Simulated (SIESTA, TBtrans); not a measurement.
## Transport through 1,2-ethanedithiolate between adatoms on two Al(111) faces, 3 x 3 cell

Aim: how much does the transmission of 1,2-ethanedithiolate between adatoms on two Al(111) faces, 3 x 3 cell hang on the level of theory, and what does each level cost? The current runs along the third cell vector; the first and last atoms are layers of the leads.

Method: PBE, numerical atomic orbitals (DZP), PseudoDojo norm-conserving files converted to PSML; other levels are named step by step, in the first sound run; inputs show where later runs differ, in SIESTA 5.4.2 and TBtrans 5.4.2.

This is a report of a sequence of runs, with most program output left out.

## Step 1: Set-up

The cell holds 82 atoms: 74 Al, 2 S, 4 H and 2 C. Cell: a = 8.570 Å, b = 8.570 Å, c = 28.264 Å, α = 90.0°, β = 90.0°, γ = 60.0°. Regions: left electrode layer, 27 atoms (27 Al); scattering region, 28 atoms (20 Al, 2 S, 4 H and 2 C); right electrode layer, 27 atoms (27 Al). The structure's axis is c.

## Step 2: One principal layer of the lead

First the electrode alone: a periodic run of one principal layer, saved for the self-energies. Its Fermi level is the reference for all that follows.

ELEC.fdf reads:

```
SystemLabel ELEC
NumberOfAtoms 27
NumberOfSpecies 4
%block ChemicalSpeciesLabel
  1 13 Al
  2 16 S
  3 1 H
  4 6 C
%endblock ChemicalSpeciesLabel
LatticeConstant 1.0 Ang
%block LatticeVectors
  8.570134 0.000000 0.000000
  4.285067 7.421954 0.000000
  0.000000 0.000000 6.997485
%endblock LatticeVectors
AtomicCoordinatesFormat Ang
%block AtomicCoordinatesAndAtomicSpecies
  0.000000 0.000000 1.166248 1
  1.428356 2.473985 1.166248 1
  2.856711 4.947969 1.166248 1
  2.856711 0.000000 1.166248 1
  4.285067 2.473985 1.166248 1
  5.713423 4.947969 1.166248 1
  5.713423 0.000000 1.166248 1
  7.141778 2.473985 1.166248 1
  8.570134 4.947969 1.166248 1
  1.428356 0.824662 3.498743 1
  2.856711 3.298646 3.498743 1
  4.285067 5.772631 3.498743 1
  4.285067 0.824662 3.498743 1
  5.713423 3.298646 3.498743 1
  7.141778 5.772631 3.498743 1
  7.141778 0.824662 3.498743 1
  8.570134 3.298646 3.498743 1
  9.998490 5.772631 3.498743 1
  2.856711 1.649323 5.831238 1
  4.285067 4.123308 5.831238 1
  5.713423 6.597292 5.831238 1
  5.713423 1.649323 5.831238 1
  7.141778 4.123308 5.831238 1
  8.570134 6.597292 5.831238 1
  8.570134 1.649323 5.831238 1
  9.998490 4.123308 5.831238 1
  11.426846 6.597292 5.831238 1
%endblock AtomicCoordinatesAndAtomicSpecies
XC.Functional GGA
XC.Authors PBE
PAO.BasisSize DZP
PAO.EnergyShift 0.01 Ry
PAO.SplitNorm 0.15
Mesh.Cutoff 250 Ry
ElectronicTemperature 300 K
Spin non-polarized
MaxSCFIterations 200
SCF.MustConverge true
SCF.DM.Tolerance 0.0001
SCF.H.Tolerance 0.001 eV
SCF.Mixer.Method Pulay
SCF.Mixer.Weight 0.05
SCF.Mixer.History 10
WriteMullikenPop 1
%block kgrid.MonkhorstPack
  4 0 0 0.0
  0 4 0 0.0
  0 0 14 0.0
%endblock kgrid.MonkhorstPack
Diag.ParallelOverK true
TS.HS.Save true
TS.DE.Save true
```

On the command line:

```console
$ OMP_NUM_THREADS=1 mpirun -n 4 siesta ELEC.fdf > dzp.lead.out
```

The job ended after 65 s (4 MPI ranks of Arm Neoverse V1, shared host; peak memory 1.5 GiB).

This step gave:

* free energy: -1700.6521 eV
* Fermi energy: -4.695 eV
* orbitals: 351
* largest coupling past the next principal layer: 1.08e-7 eV

SIESTA lists orbital radii in bohr. The longest on the lead's atoms, 7.97 bohr, is 4.22 Å, so two such orbitals overlap up to 8.43 Å; the nearest atoms of layers two apart are 9.47 Å apart. The projectors of the pseudopotentials let the Hamiltonian reach a little farther than the overlap.

The open system couples each principal layer to its neighbours alone. The stored Hamiltonian's elements past the next layer are 1.1e-7 eV at most, small enough to leave out.

## Step 3: Self-consistent junction, 0 V, case PBE, DZP

This step: PBE, numerical atomic orbitals (DZP), PseudoDojo norm-conserving files converted to PSML; periodic run of the junction (SIESTA 5.4.2).

The junction runs as a periodic cell, and its Hamiltonian is saved for the transmission.

DEV.fdf reads:

```
SystemLabel DEV
NumberOfAtoms 82
NumberOfSpecies 4
%block ChemicalSpeciesLabel
  1 13 Al
  2 16 S
  3 1 H
  4 6 C
%endblock ChemicalSpeciesLabel
LatticeConstant 1.0 Ang
%block LatticeVectors
  8.570134 0.000000 0.000000
  4.285067 7.421954 0.000000
  0.000000 0.000000 28.264430
%endblock LatticeVectors
AtomicCoordinatesFormat Ang
%block AtomicCoordinatesAndAtomicSpecies
  0.000000 0.000000 1.166248 1
  1.428356 2.473985 1.166248 1
  2.856711 4.947969 1.166248 1
  2.856711 0.000000 1.166248 1
  4.285067 2.473985 1.166248 1
  5.713423 4.947969 1.166248 1
  5.713423 0.000000 1.166248 1
  7.141778 2.473985 1.166248 1
  8.570134 4.947969 1.166248 1
  1.428356 0.824662 3.498743 1
  2.856711 3.298646 3.498743 1
  4.285067 5.772631 3.498743 1
  4.285067 0.824662 3.498743 1
  5.713423 3.298646 3.498743 1
  7.141778 5.772631 3.498743 1
  7.141778 0.824662 3.498743 1
  8.570134 3.298646 3.498743 1
  9.998490 5.772631 3.498743 1
  2.856711 1.649323 5.831238 1
  4.285067 4.123308 5.831238 1
  5.713423 6.597292 5.831238 1
  5.713423 1.649323 5.831238 1
  7.141778 4.123308 5.831238 1
  8.570134 6.597292 5.831238 1
  8.570134 1.649323 5.831238 1
  9.998490 4.123308 5.831238 1
  11.426846 6.597292 5.831238 1
  4.285067 2.473985 7.930483 1
  4.580404 3.485835 9.861516 2
  5.681321 1.979280 11.364782 3
  3.226616 1.402560 11.470779 3
  4.922705 2.758339 11.494129 4
  3.647426 2.189638 12.105310 4
  5.343514 3.545418 12.128660 3
  2.888812 2.968698 12.234659 3
  3.989727 1.462138 13.737922 2
  4.285067 2.473985 15.668956 1
  1.428356 0.824662 17.768202 1
  2.856711 3.298646 17.768202 1
  4.285067 5.772631 17.768202 1
  4.285067 0.824662 17.768202 1
  5.713423 3.298646 17.768202 1
  7.141778 5.772631 17.768202 1
  7.141778 0.824662 17.768202 1
  8.570134 3.298646 17.768202 1
  9.998490 5.772631 17.768202 1
  2.856711 1.649323 20.100697 1
  4.285067 4.123308 20.100697 1
  5.713423 6.597292 20.100697 1
  5.713423 1.649323 20.100697 1
  7.141778 4.123308 20.100697 1
  8.570134 6.597292 20.100697 1
  8.570134 1.649323 20.100697 1
  9.998490 4.123308 20.100697 1
  11.426846 6.597292 20.100697 1
  0.000000 0.000000 22.433192 1
  1.428356 2.473985 22.433192 1
  2.856711 4.947969 22.433192 1
  2.856711 0.000000 22.433192 1
  4.285067 2.473985 22.433192 1
  5.713423 4.947969 22.433192 1
  5.713423 0.000000 22.433192 1
  7.141778 2.473985 22.433192 1
  8.570134 4.947969 22.433192 1
  1.428356 0.824662 24.765687 1
  2.856711 3.298646 24.765687 1
  4.285067 5.772631 24.765687 1
  4.285067 0.824662 24.765687 1
  5.713423 3.298646 24.765687 1
  7.141778 5.772631 24.765687 1
  7.141778 0.824662 24.765687 1
  8.570134 3.298646 24.765687 1
  9.998490 5.772631 24.765687 1
  2.856711 1.649323 27.098182 1
  4.285067 4.123308 27.098182 1
  5.713423 6.597292 27.098182 1
  5.713423 1.649323 27.098182 1
  7.141778 4.123308 27.098182 1
  8.570134 6.597292 27.098182 1
  8.570134 1.649323 27.098182 1
  9.998490 4.123308 27.098182 1
  11.426846 6.597292 27.098182 1
%endblock AtomicCoordinatesAndAtomicSpecies
XC.Functional GGA
XC.Authors PBE
PAO.BasisSize DZP
PAO.EnergyShift 0.01 Ry
PAO.SplitNorm 0.15
Mesh.Cutoff 250 Ry
ElectronicTemperature 300 K
Spin non-polarized
MaxSCFIterations 200
SCF.MustConverge true
SCF.DM.Tolerance 0.0001
SCF.H.Tolerance 0.001 eV
SCF.Mixer.Method Pulay
SCF.Mixer.Weight 0.05
SCF.Mixer.History 10
WriteMullikenPop 1
%block kgrid.MonkhorstPack
  4 0 0 0.0
  0 4 0 0.0
  0 0 2 0.0
%endblock kgrid.MonkhorstPack
%block TS.Elecs
  Left
  Right
%endblock TS.Elecs
%block TS.Elec.Left
  HS ELEC.TSHS
  DM-init bulk
  chemical-potential Left
  semi-inf-direction -A3
  electrode-position 1
  bulk true
  Eta 0.0001 eV
  Out-of-core false
  tbt.Out-of-core false
%endblock TS.Elec.Left
%block TS.Elec.Right
  HS ELEC.TSHS
  DM-init bulk
  chemical-potential Right
  semi-inf-direction +A3
  electrode-position end -1
  bulk true
  Eta 0.0001 eV
  Out-of-core false
  tbt.Out-of-core false
%endblock TS.Elec.Right
%block TS.ChemPots
  Left
  Right
%endblock TS.ChemPots
%block TS.ChemPot.Left
  mu V/2
  contour.eq
    begin
      C-Left
      T-Left
    end
%endblock TS.ChemPot.Left
%block TS.Contour.C-Left
  part circle
  from -40.0 eV + V/2 to -10 kT + V/2
  points 25
  method g-legendre
%endblock TS.Contour.C-Left
%block TS.Contour.T-Left
  part tail
  from prev to inf
  points 10
  method g-fermi
%endblock TS.Contour.T-Left
%block TS.ChemPot.Right
  mu -V/2
  contour.eq
    begin
      C-Right
      T-Right
    end
%endblock TS.ChemPot.Right
%block TS.Contour.C-Right
  part circle
  from -40.0 eV - V/2 to -10 kT - V/2
  points 25
  method g-legendre
%endblock TS.Contour.C-Right
%block TS.Contour.T-Right
  part tail
  from prev to inf
  points 10
  method g-fermi
%endblock TS.Contour.T-Right
TS.Elecs.Neglect.Principal true
TS.Contours.Eq.Pole 2.5 eV
%block TS.Contours.nEq
  neq
%endblock TS.Contours.nEq
%block TS.Contour.nEq.neq
  part line
  from -|V|/2 - 5 kT to |V|/2 + 5 kT
  delta 0.02 eV
  method mid-rule
%endblock TS.Contour.nEq.neq
SaveElectrostaticPotential true
DM.UseSaveDM true
SolutionMethod diagon
TS.HS.Save true
```

On the command line:

```console
$ OMP_NUM_THREADS=1 mpirun -n 4 siesta DEV.fdf > dzp.scf0.out
```

Elapsed: 13 min, on 4 MPI ranks; peak memory 2.3 GiB.

Numbers from this step:

* free energy: -5644.6057 eV
* Fermi energy: -4.444 eV
* orbitals: 1034
* lead step: 0.3662 eV

This run is periodic; the leads' self-energies come in only at the next step. Counted from each run's Fermi level, the end layer's on-site energies lie 0.37 eV from those of the bulk electrode, which is much: features of T(E) can be displaced by as much. The largest force on an atom between the electrode layers is 1.1 eV/Å, so this geometry lies well off its minimum at this level.

## Step 4: T(E) at 0 V, case PBE, DZP

This step: PBE, numerical atomic orbitals (DZP), PseudoDojo norm-conserving files converted to PSML; Hamiltonian of the periodic cell between leads' self-energies (TBtrans 5.4.2).

T(E) comes from the Green function of the saved Hamiltonian with both leads attached, energy by energy.

TBT.fdf reads:

```
TS.Voltage 0 eV
TBT.HS DEV.TSHS
%block TBT.k
  4 0 0 0.0
  0 4 0 0.0
  0 0 1 0.0
%endblock TBT.k
%block TBT.Contour.line
  from -1.02 eV to 1.02 eV
  delta 0.04 eV
  method mid-rule
%endblock TBT.Contour.line
TBT.T.Bulk true
TBT.DOS.Gf true
TBT.T.Eig 3
TBT.Elecs.Eta 0.0001 eV
%include DEV.fdf
```

On the command line:

```console
$ OMP_NUM_THREADS=1 mpirun -n 4 tbtrans TBT.fdf > dzp.tbt0.out
```

Wall time 10 min (4 MPI ranks); peak memory 0.54 GiB.

This step gave:

```
transmission at the Fermi level : 0.02632
open channels of the lead       : 12.06
conductance                     : 0.02582 G₀
```

One spin. The transmission by energy, zero at the Fermi level:

energy (eV), transmission and a bar from the least value:
```
   -1.000     0.0221 #########
   -0.920     0.0228 ###########
   -0.800     0.0238 #############
   -0.760     0.0239 #############
   -0.720     0.0236 ############
   -0.600     0.0220 #########
   -0.520     0.0219 #########
   -0.440     0.0242 ##############
   -0.320     0.0178 
   -0.240     0.0188 ##
   -0.160     0.0213 #######
   -0.080     0.0309 ############################
   -0.040     0.0265 ##################
    0.000     0.0263 ##################
    0.040     0.0240 #############
    0.160     0.0241 #############
    0.240     0.0265 ##################
    0.320     0.0321 ##############################
    0.440     0.0248 ###############
    0.520     0.0247 ###############
    0.600     0.0271 ####################
    0.640     0.0275 ####################
    0.720     0.0269 ###################
    0.800     0.0270 ###################
    0.920     0.0260 #################
    1.000     0.0273 ####################
```

At the mean Fermi level; k in fractions of b1, b2. Transmission by k:

```tsv
k1	k2	weight	t
-0.25	3.50e-18	0.125	0.0123
0	0	0.0625	0.1344
0.5	-7.00e-18	0.0625	0.006398
-0.25	0.25	0.125	0.02967
0	0.25	0.125	0.01344
0.25	0.25	0.125	0.01374
0.5	0.25	0.125	0.02964
-0.25	0.5	0.125	0.03458
0	0.5	0.0625	0.008241
0.5	0.5	0.0625	0.005302
```

One spin. Table of open channels of the lead by energy, zero at the Fermi level:

```tsv
energy (eV)	open channels of the lead
-1.000	11.3
-0.920	12.1
-0.800	12.1
-0.720	11.3
-0.600	12.1
-0.520	10.9
-0.440	10.9
-0.320	10.9
-0.240	11.7
-0.160	12.4
-0.040	12.1
0.000	12.1
0.040	12.1
0.160	11.3
0.240	12.4
0.320	12.1
0.440	12.1
0.520	12.4
0.600	12.4
0.720	12.4
0.800	13.9
0.920	14.7
1.000	15.1
```

Eigenchannel transmission against energy, zero at the Fermi level:

```tsv
energy (eV)	channel 1	channel 2	channel 3
-1.000	0.0200	0.00133	7.6e-4
-0.960	0.0203	0.00135	7.5e-4
-0.880	0.0211	0.00142	7.1e-4
-0.840	0.0214	0.00145	6.8e-4
-0.800	0.0217	0.00147	6.6e-4
-0.720	0.0215	0.00151	5.8e-4
-0.680	0.0215	0.00149	5.8e-4
-0.640	0.0210	0.00146	5.8e-4
-0.560	0.0201	0.00138	5.4e-4
-0.520	0.0200	0.00137	5.1e-4
-0.440	0.0223	0.00143	4.6e-4
-0.400	0.0172	0.00113	4.0e-4
-0.360	0.0162	0.00106	3.9e-4
-0.280	0.0166	0.00112	3.6e-4
-0.240	0.0172	0.00121	3.7e-4
-0.200	0.0182	0.00131	3.7e-4
-0.120	0.0247	0.00186	3.4e-4
-0.080	0.0285	0.00210	3.1e-4
-0.040	0.0246	0.00156	3.0e-4
0.000	0.0240	0.00204	2.6e-4
0.040	0.0220	0.00171	2.6e-4
0.080	0.0209	0.00159	2.6e-4
0.120	0.0210	0.00163	2.7e-4
0.200	0.0227	0.00183	2.7e-4
0.240	0.0241	0.00197	3.0e-4
0.280	0.0258	0.00213	3.0e-4
0.360	0.0266	0.00215	2.8e-4
0.400	0.0236	0.00195	2.5e-4
0.440	0.0226	0.00189	2.4e-4
0.520	0.0224	0.00195	2.8e-4
0.560	0.0238	0.00212	2.9e-4
0.640	0.0248	0.00228	3.1e-4
0.680	0.0247	0.00229	3.2e-4
0.720	0.0242	0.00226	3.3e-4
0.800	0.0242	0.00224	4.1e-4
0.840	0.0236	0.00219	4.3e-4
0.880	0.0226	0.00212	4.5e-4
0.960	0.0236	0.00233	5.1e-4
1.000	0.0241	0.00244	5.4e-4
```

The conductance is 0.0258 G0. The largest eigenchannels at the Fermi level pass 0.024, 0.0020 and 2.6e-4 (means over the transverse mesh). By hand: With G0 = 2e²/h = 77.48 µS, G = 0.0258 × 77.48 µS = 2.00 µS, a resistance of 500 kΩ a cell.

## Step 5: Self-consistent junction, 0 V, case basis SZP

This step: PBE, numerical atomic orbitals (SZP), PseudoDojo norm-conserving files converted to PSML; periodic run of the junction (SIESTA 5.4.2).

Changed here: basis SZP. A smaller basis is cheaper as a rule and a larger one more complete; the conductance shows what that is worth. The electrode was run again at this level first.

Edit DEV.fdf of step 3 so:

```diff
@@ -102,3 +102,3 @@
 XC.Authors PBE
-PAO.BasisSize DZP
+PAO.BasisSize SZP
 PAO.EnergyShift 0.01 Ry
```

On the command line:

```console
$ OMP_NUM_THREADS=1 mpirun -n 4 siesta DEV.fdf > szp.scf0.out
```

It took 5.7 min on 4 MPI ranks; peak memory 1.9 GiB.

This step gave:

```yaml
free_energy: -5620.8106 eV
fermi_energy: -4.522 eV
orbitals: 718
lead_step: 0.4253 eV
```

Counted from each run's Fermi level, the end layer's on-site energies lie 0.43 eV from those of the bulk electrode, which is much: features of T(E) can be displaced by as much. The largest force on an atom between the electrode layers is 2.2 eV/Å, so this geometry lies well off its minimum at this level.

## Step 6: T(E) at 0 V, case basis SZP

This step: PBE, numerical atomic orbitals (SZP), PseudoDojo norm-conserving files converted to PSML; Hamiltonian of the periodic cell between leads' self-energies (TBtrans 5.4.2).

TBT.fdf is that of step 4.

On the command line:

```console
$ OMP_NUM_THREADS=1 mpirun -n 4 tbtrans TBT.fdf > szp.tbt0.out
```

Run time: 3.5 min. Hardware: 4 MPI ranks; peak memory 0.37 GiB.

Numbers from this step:

- transmission at the Fermi level: 0.01153
- conductance: 0.01181 G₀

One spin. The transmission by energy, zero at the Fermi level:

```tsv
energy (eV)	transmission
-1.000	0.0110
-0.960	0.0110
-0.880	0.0115
-0.840	0.0118
-0.800	0.0119
-0.720	0.0114
-0.680	0.0109
-0.640	0.0104
-0.560	0.00888
-0.520	0.00920
-0.440	0.0225
-0.400	0.0182
-0.360	0.00968
-0.280	0.0103
-0.240	0.0109
-0.200	0.0107
-0.120	0.0123
-0.080	0.0131
-0.040	0.0113
0.000	0.0115
0.040	0.0119
0.080	0.0126
0.120	0.0134
0.200	0.0143
0.240	0.0151
0.280	0.0163
0.320	0.0178
0.360	0.0172
0.400	0.0164
0.440	0.0157
0.520	0.0159
0.560	0.0175
0.640	0.0202
0.680	0.0215
0.720	0.0230
0.800	0.0261
0.840	0.0278
0.880	0.0304
0.960	0.0365
1.000	0.0398
```

The conductance is 0.0118 G0, 0.46 times that of the case PBE, DZP. The largest eigenchannels at the Fermi level pass 0.010, 8.2e-4 and 2.9e-4 (means over the transverse mesh).

## Step 7: The ladder of levels

This step: transmission of one junction over levels of basis, functional and code, with cost (SIESTA post-processed).

The levels are set side by side. They share one geometry, unless a row names other leads, so they differ by the settings that each row names.

Times from shared hosts. Ladder, by row:

```tsv
level	program	T at E_F, sum over listed spins	conductance (G0)	r.m.s. of T(E) from the first row	core-minutes, all zero-bias steps
PBE, DZP	TBtrans	0.02632	0.02582	0	95.65
basis SZP	TBtrans	0.01153	0.01181	0.01045	38.94
```

1e-10 stands for smaller values and for energies where a level's lead has no channel. Table of transmission by energy, zero at the Fermi level:

```tsv
energy (eV)	PBE, DZP	basis SZP
-1.000	0.0221	0.0110
-0.920	0.0228	0.0112
-0.880	0.0232	0.0115
-0.800	0.0238	0.0119
-0.760	0.0239	0.0118
-0.720	0.0236	0.0114
-0.640	0.0230	0.0104
-0.600	0.0220	0.00950
-0.520	0.0219	0.00920
-0.440	0.0242	0.0225
-0.360	0.0177	0.00968
-0.320	0.0178	0.00963
-0.240	0.0188	0.0109
-0.160	0.0213	0.0110
-0.120	0.0270	0.0123
-0.080	0.0309	0.0131
-0.040	0.0265	0.0113
0.000	0.0263	0.0115
0.040	0.0240	0.0119
0.120	0.0229	0.0134
0.160	0.0241	0.0137
0.240	0.0265	0.0151
0.320	0.0321	0.0178
0.360	0.0291	0.0172
0.440	0.0248	0.0157
0.520	0.0247	0.0159
0.600	0.0271	0.0188
0.640	0.0275	0.0202
0.720	0.0269	0.0230
0.800	0.0270	0.0261
0.880	0.0253	0.0304
0.920	0.0260	0.0333
1.000	0.0273	0.0398
```

## Step 8: What came out

| Property | Result |
| --- | --- |
| conductance, PBE, DZP | 0.0258 G₀ |
| conductance, basis SZP | 0.0118 G₀ |

The conductance is 0.0258 G0 by PBE, DZP and spans 0.0118 (basis SZP) to 0.0258 G0 (PBE, DZP) over the 2 levels of the ladder counted here; side tests aren't counted. So the choice decides the result. Among rungs that give a conductance the cost spans 39 to 96 core-minutes on shared hosts, where costs within about 30 % count as alike and the number of cycles enters too; no other level comes within 10 % of the conductance by PBE, DZP. The geometry stands as built, unrelaxed; at zero bias the first case bears forces up to 1.1 eV/Å on atoms away from the electrode layers. Semilocal functionals misplace molecular levels, as a rule towards the Fermi level. The lower face lies in the electrode layer itself and is given the bulk Hamiltonian, with no screening layer, which is a rough treatment of that surface. In the case basis SZP T(E) doesn't run one way near the Fermi level; it lies from 0.011 to 0.013 within 0.08 eV. The transverse mesh and the energy step were not refined, so the conductance is not shown to be converged. Of the session's 7 records, 1 is not shown: repeated electrode runs and relaxations, cycles of the same form as earlier ones, some side tests of settings, or summaries that rest on unsound runs.

[Logs are printed without paths, hosts, clocks, repeated set-up lines and the standing remarks that a program may print on its own settings, such as how far it seeks lower states.]

[Hosts, paths, dates, database ids (printed as entryN), source tags and the programs' standing remarks are cut or masked in the printed files.]
